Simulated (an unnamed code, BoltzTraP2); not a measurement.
# Carriers in CuAgI2 (invented, CuAu-ordered zincblende type), part 2 of 3

Wanted: the gap, valleys, effective masses and constant-relaxation-time transport of CuAgI2 (invented, CuAu-ordered zincblende type).

unnamed code; DFT PBE, scalar-relativistic, plane waves, PAW.

So far, gap on the ground-state mesh (eV): step 2 (a first look on a coarse mesh) 0.931; step 3 (relaxing cell and atoms) 1.01.

## 4. Relaxing the structure

Band edges move by tens of meV for each per cent of volume, so cell and ions are relaxed before anything is read from the bands.

File input.yaml:

```yaml
crystal:
  lattice:
    - [4.4948537864, 0.0, 0.0]
    - [0.0, 4.4948537864, 0.0]
    - [0.0, 0.0, 6.3935122441]
  atoms:
    - { symbol: Cu, position: [0.0, 0.0, 0.0] }
    - { symbol: Ag, position: [0.5, 0.5, 0.5] }
    - { symbol: I, position: [0.0, 0.5, 0.2216803446] }
    - { symbol: I, position: [0.5, 0.0, 0.7783196554] }
kpoints:
  mp_grid: { grid: [6, 6, 4] }
hamiltonian:
  xc: pbe
scf:
  occupations: { method: gaussian, width: 0.02 }
output:
  forces: true
  stress: true
  eigenvalues: true
  write_density: true
  write_potential: true
  elf: true
  volumetric_format: npy
relax:
  adjacent_minimum: "off"
  f_tol: 0.005
  max_steps: 80
  cell: { stress_tol: 0.05 }
```

Started as:

```bash
$ dft run input.yaml --threads 2 --pin off --max-ram 5120MiB --backend cpu --events-out ev --progress --plain --runs-dir out
```

Numbers of over 12 decimals in the logs are rounded to 6 here.

The log of the run:

```text
[...]
Crystal: 4 atoms, lattice volume = 129.173 Å³
Basis set: ecut = 420 eV, 2493 PW (Γ), exchange–correlation on 64×64×90 points (8 copies of the dense FFT grid, shifted against one another)
Bands: 44, of which v1, the nominal top of the filled ones, is band 36 counted from 1 (35 counted from 0)
Symmetry: 8 space group operations
[...]
k-points: 30 of 144 (time reversal used)
[...]
SCF iter   1: F=—  HF=-29242.330970 eV  |F-HF|=—  |Δ(HF+E_count)|=         —  Δρ=1.48e-3  dr2=2.92e-3  ethr=1.77e-3  ⟨swp⟩=8.8  Hψ=5991  notcnv=0  defer=1
[...]
SCF iter   8: F=-29242.331300 eV  HF=-29242.331300 eV  |F-HF|=2.59e-8  |Δ(HF+E_count)|=   4.59e-7  Δρ=7.03e-6  dr2=5.02e-8  ethr=1.39e-10  ⟨swp⟩=15.2  Hψ=9919  notcnv=0
SCF 1 converged in 8 iterations: F = -29242.331300 eV  dr2 = 5.02e-8
[...]
relax step   1: F+E_penalty+E_count = -29242.33130031 eV  Δ(F+E_penalty+E_count) = +0.000e0 eV  max|allowed force component| = 4.290e-2 eV/Å  Δτ_max = 0.0000 Å  P = -0.261 GPa  Ω = 129.173 Å³  (8 SCF iters, dr2 threshold 1.00e-7 eV, accepted)
Crystal: 4 atoms, lattice volume = 127.980 Å³
Basis set: ecut = 420 eV, 2485 PW (Γ), exchange–correlation on 64×64×90 points (8 copies of the dense FFT grid, shifted against one another)
[...]
SCF iter   6: F=-29242.333777 eV  HF=-29242.333777 eV  |F-HF|=3.08e-7  |Δ(HF+E_count)|=   5.34e-7  Δρ=1.10e-5  dr2=2.73e-7  ethr=4.42e-10  ⟨swp⟩=11.4  Hψ=9772  notcnv=0
SCF 2 converged in 6 iterations: F = -29242.333777 eV  dr2 = 2.73e-7
relax step   2: F+E_penalty+E_count = -29242.33377704 eV  Δ(F+E_penalty+E_count) = -2.477e-3 eV  max|allowed force component| = 3.395e-2 eV/Å  Δτ_max = 0.0140 Å  P = +0.012 GPa  Ω = 127.980 Å³  energy of the carried Pulay correction = +2.726e-4 eV  (6 SCF iters, dr2 threshold 3.18e-7 eV, accepted)
Crystal: 4 atoms, lattice volume = 127.671 Å³
[...]
SCF iter   6: F=-29242.334593 eV  HF=-29242.334593 eV  |F-HF|=3.18e-8  |Δ(HF+E_count)|=   1.72e-7  Δρ=4.87e-6  dr2=5.64e-8  ethr=1.00e-10  ⟨swp⟩=10.5  Hψ=9140  notcnv=0
SCF 3 converged in 6 iterations: F = -29242.334593 eV  dr2 = 5.64e-8
relax step   3: F+E_penalty+E_count = -29242.33459285 eV  Δ(F+E_penalty+E_count) = -8.158e-4 eV  max|allowed force component| = 9.736e-4 eV/Å  Δτ_max = 0.0056 Å  P = +0.089 GPa  Ω = 127.671 Å³  energy of the carried Pulay correction = +3.436e-4 eV  (6 SCF iters, dr2 threshold 7.20e-8 eV, accepted)
[...]
relax step   4: F+E_penalty+E_count = -29242.33496828 eV  Δ(F+E_penalty+E_count) = -3.754e-4 eV  max|allowed force component| = 6.475e-3 eV/Å  Δτ_max = 0.0008 Å  P = +0.059 GPa  Ω = 127.773 Å³  energy of the carried Pulay correction = +3.202e-4 eV  (5 SCF iters, dr2 threshold 8.48e-8 eV, accepted)
[...]
relax step   5: F+E_penalty+E_count = -29242.33509406 eV  Δ(F+E_penalty+E_count) = -1.258e-4 eV  max|allowed force component| = 7.994e-4 eV/Å  Δτ_max = 0.0010 Å  P = +0.004 GPa  Ω = 127.968 Å³  energy of the carried Pulay correction = +2.752e-4 eV  (6 SCF iters, dr2 threshold 2.91e-8 eV, accepted)
Basis set: ecut = 420 eV, 2541 PW (Γ), exchange–correlation on 60×60×90 points (8 copies of the dense FFT grid, shifted against one another)
[...]
SCF iter   9: F=-29242.334787 eV  HF=-29242.334787 eV  |F-HF|=1.46e-11  |Δ(HF+E_count)|=  2.26e-10  Δρ=5.36e-8  dr2=8.90e-12  ethr=1.00e-12  ⟨swp⟩=5.2  Hψ=6011  notcnv=0
SCF 6 converged in 9 iterations: F = -29242.334787 eV  dr2 = 8.90e-12
relax step   6: F+E_penalty+E_count = -29242.33478743 eV  Δ(F+E_penalty+E_count) = +3.066e-4 eV  max|allowed force component| = 8.315e-4 eV/Å  Δτ_max = 0.0000 Å  P = +0.005 GPa  Ω = 127.968 Å³  stress off target by 6.40e-3 GPa  SCF on the basis re-selected at this cell (its energy is not comparable with the rows above)  (9 SCF iters)
[...]
SCF converged after 9 iterations
Free energy (F): -29242.334787 eV
[...]
Internal energy: -29242.334787 eV  (E = F + TS)
E sigma→0 (E₀):  -29242.334787 eV
Fermi energy:    7.633621 eV
[...]
--- Forces (eV/Å), atoms counted from 1 ---
  atom   1  Cu    -0.00000000    -0.00000000    -0.00000000
  atom   2  Ag     0.00000000     0.00000000     0.00000000
  atom   3  I      0.00000000     0.00000000     0.00083147
  atom   4  I      0.00000000     0.00000000    -0.00083147
  max |Σ_I F_I| component: 1.39e-17 eV/Å
--- Stress (GPa, compression-positive) ---
        0.006405       0.000000      -0.000000
        0.000000       0.006405       0.000000
       -0.000000       0.000000       0.001317
  P = ⅓ Tr σ = 0.0047 GPa (0.047 kbar)
--- Band table (eV; the first three rows and the last of 30) ---
  k-point 0: bands = [... 32 lower, 5.7558, 7.0942, 7.1287, 7.1287, 8.1382, 10.3722, 10.4478, 12.4102, ... 4 higher]
  k-point 1: bands = [... 32 lower, 5.8120, 6.6162, 6.9209, 6.9209, 9.0250, 10.4545, 10.5263, 11.8566, ... 4 higher]
  k-point 2: bands = [... 32 lower, 5.9041, 6.3138, 6.6812, 6.6812, 10.1097, 10.2808, 10.9048, 10.9991, ... 4 higher]
  k-point 29: bands = [... 32 lower, 5.7642, 5.7642, 6.0355, 6.0905, 11.2059, 11.7099, 11.9282, 11.9282, ... 4 higher]
--- Relaxed structure (5 steps of the walk, 5 accepted, 1 SCFs on fresh bases) ---
[...]
cell:  # Å, volume = 127.9685 Å³
    - [4.439570, 0.0, 0]
    - [0.0, 4.439570, 0.0]
    - [0, 0.0, 6.492637]
  atoms:
    - { symbol: Cu, position: [0, 0.0, 0] }
    - { symbol: Ag, position: [0.5, 0.5, 0.5] }
    - { symbol: I, position: [0, 0.5, 0.223027] }
    - { symbol: I, position: [0.5, 0.0, 0.776973] }
```

The job ended after 51 s (2 threads of Arm Neoverse V2, shared host; peak memory 0.48 GiB; 1.7 min of CPU time).

The steps of the relaxation:

```tsv
step	energy less that of the first step (eV)	largest force component (eV/Å)	pressure (GPa)	volume (Å³)
1	0.0000	0.0429	-0.26	129.17
2	-0.0025	0.0340	0.01	127.98
3	-0.0033	0.0010	0.09	127.67
4	-0.0037	0.0065	0.06	127.77
5	-0.0038	0.0008	0.00	127.97
6*	-0.0035	0.0008	0.00	127.97
```

Relaxation steps marked * repeat the geometry before them on a plane-wave basis chosen anew for their cell, so energy and pressure can jump there.

Forces are held to the 8 operations that the run works with; a distortion that breaks them can't arise in this run.

```tsv
conventional cell, symmetrised	before	after	change
a (Å)	4.495	4.440	-1.2 %
b (Å)	4.495	4.440	-1.2 %
c (Å)	6.394	6.493	+1.6 %
volume (Å³/atom)	32.29	31.99	-0.9 %
```

The relaxed structure:

```cif
data_structure
_symmetry_space_group_name_H-M 'P 1'
_symmetry_Int_Tables_number 1
_cell_length_a 4.4396
_cell_length_b 4.4396
_cell_length_c 6.4926
_cell_angle_alpha 90.000
_cell_angle_beta 90.000
_cell_angle_gamma 90.000
_cell_volume 127.97
loop_
_atom_site_label
_atom_site_type_symbol
_atom_site_fract_x
_atom_site_fract_y
_atom_site_fract_z
_atom_site_occupancy
Cu1 Cu 0.00000 0.00000 0.00000 1
Ag2 Ag 0.50000 0.50000 0.50000 1
I3 I 0.00000 0.50000 0.22303 1
I4 I 0.50000 0.00000 0.77697 1
```

Numbers from this step:

| Property | Result |
| --- | --- |
| free energy | -29242.3348 eV |
| pressure | 0.004709 GPa |
| energy per atom | -7310.5837 eV |
| volume per atom | 31.99 Å³ |

Valence density in the ac plane at fractional y = 0.000, with atoms of Cu and I within 0.2 Å of it. It is the smooth field of the valence electrons, not physical close to the nuclei.

Values in e/Å³, 20 rows by 14 columns, each cell a mean:
```
32 12  2  0  0  0  0  0  0  0  0  1  4 20
 6  3  1  0  0  1  1  1  1  1  0  0  1  4
 1  0  0  0  1  1  4  5  3  1  1  0  0  1
 0  0  0  0  1  4 13 15  9  2  1  0  0  0
 0  0  0  0  1  4 14 17 10  2  1  0  0  0
 0  0  0  0  1  2  7  9  5  1  1  0  0  0
 0  0  0  0  0  1  1  2  1  1  0  0  0  0
 0  0  0  0  0  0  1  1  0  0  0  0  0  0
 0  0  0  0  0  0  0  0  0  0  0  0  0  0
 0  0  0  0  0  0  0  0  0  0  0  0  0  0
 0  0  0  0  0  0  0  0  0  0  0  0  0  0
 0  0  0  0  0  0  0  0  0  0  0  0  0  0
 0  0  0  0  0  0  0  0  0  0  0  0  0  0
 0  0  0  0  0  0  0  0  0  0  0  0  0  0
 0  0  0  0  0  0  0  0  0  0  0  0  0  0
 0  0  0  0  0  0  0  0  0  0  0  0  0  0
 0  0  0  0  0  0  0  0  0  0  0  0  0  0
 2  1  0  0  0  0  0  0  0  0  0  0  1  2
19  8  1  0  0  0  0  0  0  0  0  0  3 12
54 20  3  0  0  0  0  0  0  0  0  1  6 32
```
Columns run along a (4.4 Å), rows up along c (6.5 Å). Atoms in or near the plane, at fractional coordinates: Cu at (0.00, 0.00), I at (0.50, 0.78).

ELF in the ac plane at fractional y = 0.000, with atoms of Cu and I within 0.2 Å of it. It is the smooth field of the valence electrons, not physical close to the nuclei.

Values, 20 rows by 14 columns, each cell a mean:
```
0.69 0.42 0.19 0.17 0.41 0.65 0.68 0.68 0.68 0.58 0.30 0.15 0.25 0.54
0.30 0.22 0.15 0.30 0.60 0.66 0.62 0.60 0.64 0.67 0.52 0.19 0.17 0.25
0.16 0.15 0.20 0.53 0.66 0.59 0.44 0.40 0.50 0.63 0.66 0.38 0.16 0.15
0.14 0.18 0.39 0.66 0.63 0.45 0.23 0.28 0.28 0.54 0.66 0.58 0.28 0.15
0.11 0.20 0.48 0.67 0.62 0.43 0.24 0.37 0.25 0.53 0.64 0.64 0.36 0.15
0.07 0.18 0.47 0.67 0.63 0.54 0.34 0.28 0.42 0.59 0.65 0.63 0.34 0.11
0.03 0.11 0.37 0.63 0.67 0.63 0.58 0.56 0.60 0.65 0.67 0.54 0.25 0.06
0.01 0.06 0.23 0.50 0.64 0.68 0.67 0.67 0.68 0.68 0.61 0.39 0.15 0.03
0.01 0.02 0.09 0.27 0.44 0.58 0.64 0.65 0.62 0.53 0.38 0.18 0.06 0.01
0.00 0.01 0.02 0.08 0.17 0.26 0.33 0.35 0.31 0.23 0.13 0.05 0.02 0.01
0.00 0.01 0.01 0.02 0.05 0.08 0.11 0.11 0.10 0.07 0.04 0.01 0.01 0.00
0.01 0.01 0.01 0.01 0.01 0.02 0.03 0.03 0.03 0.02 0.01 0.01 0.01 0.01
0.02 0.02 0.01 0.01 0.01 0.01 0.01 0.01 0.01 0.01 0.01 0.01 0.02 0.02
0.04 0.04 0.03 0.02 0.01 0.01 0.01 0.01 0.01 0.01 0.01 0.02 0.03 0.04
0.09 0.08 0.07 0.04 0.02 0.01 0.01 0.01 0.01 0.01 0.03 0.05 0.07 0.09
0.13 0.13 0.12 0.08 0.05 0.02 0.01 0.01 0.01 0.03 0.06 0.10 0.12 0.13
0.15 0.15 0.15 0.13 0.09 0.04 0.02 0.02 0.02 0.06 0.10 0.14 0.15 0.15
0.22 0.20 0.17 0.16 0.13 0.08 0.07 0.06 0.07 0.10 0.14 0.16 0.18 0.21
0.53 0.34 0.20 0.16 0.16 0.18 0.23 0.24 0.21 0.17 0.15 0.17 0.24 0.42
0.87 0.54 0.22 0.15 0.21 0.38 0.52 0.54 0.48 0.31 0.17 0.17 0.31 0.70
```
Columns run along a (4.4 Å), rows up along c (6.5 Å). Atoms in or near the plane, at fractional coordinates: Cu at (0.00, 0.00), I at (0.50, 0.78).

Electrostatic potential energy in the ac plane at fractional y = 0.000, with atoms of Cu and I within 0.2 Å of it. With pseudopotentials it is smooth inside the atoms' cores, unlike the true potential.

Ten even steps from '0' (-37 eV) to '9' (12 eV), each cell a mean:
```
00388877888720
13688655578852
67886567557887
99975699856899
99975699856899
99986578656999
99997555568999
99999876789999
99999999999999
99999999999999
99999999999999
99999999999999
99999999999999
99999999999999
99999999999999
99999999999999
88999999999998
35799999999864
00589999999730
00389999999610
```
Columns run along a (4.4 Å; values clipped at the 3rd and 97th percentile), rows up along c (6.5 Å). Atoms in or near the plane, at fractional coordinates: Cu at (0.00, 0.00), I at (0.50, 0.78).

## 5. Tight relaxation

The runs that follow take small differences, which need a base closer to rest than an ordinary relaxation gives.

File input.yaml:

```yaml
crystal:
  lattice:
    - [4.4395701397, 0.0, 0.0]
    - [0.0, 4.4395701397, 0.0]
    - [0.0, 0.0, 6.4926370573]
  atoms:
    - { symbol: Cu, position: [0.0, 0.0, 0.0] }
    - { symbol: Ag, position: [0.5, 0.5, 0.5] }
    - { symbol: I, position: [0.0, 0.5, 0.2230274596] }
    - { symbol: I, position: [0.5, 0.0, 0.7769725404] }
kpoints:
  mp_grid: { grid: [6, 6, 4] }
hamiltonian:
  xc: pbe
scf:
  occupations: { method: fixed }
output:
  forces: true
  stress: true
  eigenvalues: true
relax:
  adjacent_minimum: "off"
  f_tol: 0.001
  max_steps: 60
  cell: { stress_tol: 0.01 }
```

The log of the run:

```text
[...]
Crystal: 4 atoms, lattice volume = 127.968 Å³
Basis set: ecut = 420 eV, 2541 PW (Γ), exchange–correlation on 60×60×90 points (8 copies of the dense FFT grid, shifted against one another)
Bands: 44, of which v1, the nominal top of the filled ones, is band 36 counted from 1 (35 counted from 0)
Symmetry: 8 space group operations
[...]
k-points: 30 of 144 (time reversal used)
[...]
--- Relaxed structure (1 steps of the walk, 1 accepted, 1 SCFs on fresh bases) ---
[...]
cell:  # Å, volume = 127.9685 Å³
    - [4.4395701397, 0.0, 0.0]
    - [0.0, 4.4395701397, 0.0]
    - [0.0, 0.0, 6.4926370573]
  atoms:
    - { symbol: Cu, position: [0.0, 0.0, 0.0] }
    - { symbol: Ag, position: [0.5, 0.5, 0.5] }
    - { symbol: I, position: [0.0, 0.5, 0.223027] }
    - { symbol: I, position: [0.5, 0.0, 0.7769725404] }
[key lines of the parts left out:]
SCF converged after 9 iterations
Free energy (F): -29242.334787 eV
Fermi energy:    7.128734 eV
P = ⅓ Tr σ = 0.0047 GPa (0.047 kbar)
```

Elapsed: 18 s, on 2 threads; peak memory 0.46 GiB; 36 s of CPU time.

Little changed from the start: no atom moved by 0.005 Å and no cell edge by 0.1 %.

This step gave:

```yaml
pressure: 0.004712 GPa
```

## 6. Band mesh and path

Transport needs the bands over the whole zone. They are solved at fixed density on 14×14×10 points, with empty bands.

input.yaml, the sections that differ from step 5:

```yaml
kpoints:
  mp_grid: { grid: [6, 6, 4] }
  band_path:
    path:
      - [[0.0, 0.0, 0.0], [0.0, 0.5, 0.0], [0.5, 0.5, 0.0], [0.0, 0.0, 0.0], [0.0, 0.0, 0.5], [0.0, 0.5, 0.5], [0.5, 0.5, 0.5], [0.0, 0.0, 0.5]]
      - [[0.0, 0.5, 0.0], [0.0, 0.5, 0.5]]
      - [[0.5, 0.5, 0.0], [0.5, 0.5, 0.5]]
    npoints: 8
scf:
  occupations: { method: gaussian, width: 0.01 }
  n_extra_bands: 10
output:
  eigenvalues: true
  boltztrap: { nscf_kmesh: [14, 14, 10] }
checkpoint:
  read: start.run
  write: ck
  compress: false
  write_wavefunctions: false
  write_every: 100000
# crystal, hamiltonian: as in step 5
# relax: removed
```

The log of the run:

```text
Warning: checkpoint.read: basis.xc_grid differs: saved 2, current 1 (points along each axis for each point of the dense box; where the key is left out runs that use forces, runs that use the stress, dielectric runs by a finite field, finite-displacement phonons, runs of phonons.displacement_patterns under a GGA or a meta-GGA, phonons by method: dfpt, dielectric runs by the response, runs on support functions, runs on [...]
[...]
Crystal: 4 atoms, lattice volume = 127.968 Å³
Basis set: ecut = 420 eV, 2541 PW (Γ)
Bands: 46, of which v1, the nominal top of the filled ones, is band 36 counted from 1 (35 counted from 0)
Symmetry: 8 space group operations
[...]
k-points: 30 of 144 (time reversal used)
[...]
SCF iter   3: F=-29242.334807 eV  HF=-29242.334807 eV  |F-HF|=1.24e-10  |Δ(HF+E_count)|=  4.51e-10  Δρ=5.61e-7  dr2=2.38e-10  ethr=2.25e-12  ⟨swp⟩=1.0  Hψ=3129  notcnv=0
SCF 1 converged in 3 iterations: F = -29242.334807 eV  dr2 = 2.38e-10
[...]
NSCF: frozen V_eff on 75 k-points
[...]
SCF converged after 3 iterations
Free energy (F): -29242.334807 eV
[...]
Internal energy: -29242.334807 eV  (E = F + TS)
E sigma→0 (E₀):  -29242.334807 eV
Fermi energy:    7.633526 eV
[...]
--- Band table (eV; the first three rows and the last of 30) ---
  k-point 0: bands = [... 32 lower, 5.7558, 7.0942, 7.1287, 7.1287, 8.1382, 10.3722, 10.4478, 12.4102, ... 6 higher]
  k-point 1: bands = [... 32 lower, 5.8120, 6.6162, 6.9209, 6.9209, 9.0251, 10.4545, 10.5263, 11.8566, ... 6 higher]
  k-point 2: bands = [... 32 lower, 5.9041, 6.3138, 6.6812, 6.6812, 10.1097, 10.2808, 10.9048, 10.9991, ... 6 higher]
  k-point 29: bands = [... 32 lower, 5.7642, 5.7642, 6.0355, 6.0905, 11.2059, 11.7099, 11.9282, 11.9282, ... 6 higher]
```

Wall time 60 s (2 threads); peak memory 0.81 GiB.

This step gave:

* gap on the ground-state mesh: 1.010 eV
* direct gap on the ground-state mesh: 1.010 eV

The electronic bands at the labelled points (eV, zero at the Fermi level of the run; v1 is the highest filled band, c1 the lowest empty one):

```tsv
point	v4	v3	v2	v1	c1	c2	c3	c4
Γ	-1.88	-0.54	-0.51	-0.51	0.51	2.74	2.81	4.78
halfway	-1.65	-1.36	-0.96	-0.65	1.77	2.93	4.07	4.54
X	-1.71	-1.39	-1.21	-1.01	2.81	3.00	4.54	4.66
halfway	-1.74	-1.61	-1.54	-1.43	2.83	3.17	3.62	3.63
M	-1.82	-1.82	-1.80	-1.59	2.39	2.61	2.61	3.10
halfway	-1.67	-1.43	-1.28	-1.19	2.52	3.27	4.02	4.33
Γ	-1.88	-0.54	-0.51	-0.51	0.51	2.74	2.81	4.78
halfway	-1.82	-1.02	-0.71	-0.71	1.39	2.82	2.89	4.22
Z	-1.73	-1.32	-0.95	-0.95	2.48	2.65	3.27	3.37
halfway	-1.54	-1.21	-1.07	-0.96	2.21	2.46	4.50	4.64
R	-1.39	-1.25	-1.02	-0.92	1.74	1.82	4.83	5.31
halfway	-1.78	-1.56	-1.46	-1.24	2.74	3.10	4.40	4.53
A	-1.87	-1.87	-1.60	-1.54	3.57	4.08	4.29	4.29
halfway	-1.73	-1.55	-1.13	-1.06	2.63	3.21	4.64	4.99
Z	-1.73	-1.32	-0.95	-0.95	2.48	2.65	3.27	3.37
jump to X	-1.71	-1.39	-1.21	-1.01	2.81	3.00	4.54	4.66
halfway	-1.58	-1.23	-1.18	-1.01	2.30	2.30	4.63	5.00
R	-1.39	-1.25	-1.02	-0.92	1.74	1.82	4.83	5.31
jump to M	-1.82	-1.82	-1.80	-1.59	2.39	2.61	2.61	3.10
halfway	-1.85	-1.85	-1.64	-1.59	2.88	3.19	3.19	3.49
A	-1.87	-1.87	-1.60	-1.54	3.57	4.08	4.29	4.29
```

On this path the gap is direct, 1.01 eV, with the valence top at Γ and the conduction bottom at Γ.

## 7. Effective masses

The curvature is taken from levels at small steps around each extremum, in 13 directions and at two step lengths.

input.yaml, the sections that differ from step 6:

```yaml
kpoints:
  mp_grid: { grid: [6, 6, 4] }
output:
  eigenvalues: true
  eigenstates:
    kpoints:
      - [0.0, 0.0, 0.0]
      - [0.005652636, 0.0, 0.0]
      - [0.0, 0.005652636, 0.0]
      - [0.0, 0.0, 0.008266682]
      - [0.003997017, 0.003997017, 0.0]
      - [0.003997017, -0.003997017, 0.0]
      - [0.003997017, 0.0, 0.005845427]
      - [0.003997017, 0.0, -0.005845427]
      [... 151 more points cut here ...]
# crystal, hamiltonian, scf, checkpoint: as in step 6
```

The log of the run:

```text
[...]
Crystal: 4 atoms, lattice volume = 127.968 Å³
Basis set: ecut = 420 eV, 2541 PW (Γ)
Bands: 46, of which v1, the nominal top of the filled ones, is band 36 counted from 1 (35 counted from 0)
Symmetry: 8 space group operations
[...]
k-points: 30 of 144 (time reversal used)
[...]
SCF iter   3: F=-29242.334807 eV  HF=-29242.334807 eV  |F-HF|=1.24e-10  |Δ(HF+E_count)|=  4.51e-10  Δρ=5.61e-7  dr2=2.38e-10  ethr=2.25e-12  ⟨swp⟩=1.0  Hψ=3129  notcnv=0
SCF 1 converged in 3 iterations: F = -29242.334807 eV  dr2 = 2.38e-10
[...]
SCF converged after 3 iterations
Free energy (F): -29242.334807 eV
[...]
Internal energy: -29242.334807 eV  (E = F + TS)
E sigma→0 (E₀):  -29242.334807 eV
Fermi energy:    7.633526 eV
[...]
--- Band table (eV; the first three rows and the last of 30) ---
  k-point 0: bands = [... 32 lower, 5.7558, 7.0942, 7.1287, 7.1287, 8.1382, 10.3722, 10.4478, 12.4102, ... 6 higher]
  k-point 1: bands = [... 32 lower, 5.8120, 6.6162, 6.9209, 6.9209, 9.0251, 10.4545, 10.5263, 11.8566, ... 6 higher]
  k-point 2: bands = [... 32 lower, 5.9041, 6.3138, 6.6812, 6.6812, 10.1097, 10.2808, 10.9048, 10.9991, ... 6 higher]
  k-point 29: bands = [... 32 lower, 5.7642, 5.7642, 6.0355, 6.0905, 11.2059, 11.7099, 11.9282, 11.9282, ... 6 higher]
```

Wall time 38 s (2 threads); peak memory 0.68 GiB; 76 s of CPU time.

Numbers from this step:

```
gap                             : 1.010 eV
least direct gap at the extrema : 1.010 eV
```

Principal masses from central differences at 0.008 and 0.03 1/Å; none where several bands meet, where no mass tensor could be fitted or where the gap at the point is too small for a parabola. Band extrema:

```tsv
band	point	k1	k2	k3	valleys in the zone	degeneracy	E - E_VBM (eV)	direct gap there (eV)	m1 (m_e)	m2 (m_e)	m3 (m_e)	DOS mass of one valley (m_e)	conductivity mass (m_e)	non-parabolicity (1/eV)
conduction	Γ	0	0	0	1	1	1.01	1.01	0.155	0.155	0.157	0.155	0.155	-
valence	Γ	0	0	0	1	2	0	1.01	-	-	-	-	-	-
valence	R	0	-0.5	-0.5	2	1	-0.4165	2.658	0.643	1.35	2.48	1.29	1.11	-
```

Cartesian directions of the cell. Directional masses, by row:

```tsv
band	point	branch from the edge	offset from the edge (eV)	m along 100 (m_e)	m along 010 (m_e)	m along 001 (m_e)	m along 110 (m_e)	m along 101 (m_e)	m along 011 (m_e)	m along 111 (m_e)
conduction	Γ	1	0	0.155	0.155	0.157	0.154	0.156	0.156	0.155
valence	Γ	1	0	3.52	3.52	0.909	0.806	1.44	1.44	0.839
valence	Γ	2	0	0.181	0.181	0.909	0.22	0.306	0.306	0.297
valence	Γ	3	0.0346	1.05	1.05	0.226	1.07	0.368	0.368	0.469
valence	R	1	0	1.34	2.42	0.639	1.74	0.871	1.02	1.12
valence	R	2	0.0945	0.433	-	-	1.06	0.873	-	1.6
```

The band alignment (eV, zero at the valence-band maximum):

```tsv
	energy (eV)
conduction Γ	1.01
valence Γ	0.00
valence Γ	0.00
valence Γ	-0.04
valence R	-0.42
valence R	-0.51
```

The refined gap is 1.010 eV, within a few meV of the value on the ground-state mesh. Spin–orbit coupling is left out, and with these heavy atoms it can move the edges and change the masses.

[end of part 2 of 3]

[Launcher and loader lines and one remark on files are left out of these logs.]

[Logs are printed without paths, hosts, clocks, repeated set-up lines and the standing remarks that a program may print on its own settings, such as how far it seeks lower states.]

[Hosts, paths, dates, database ids (printed as entryN), source tags and the programs' standing remarks are cut or masked in the printed files.]
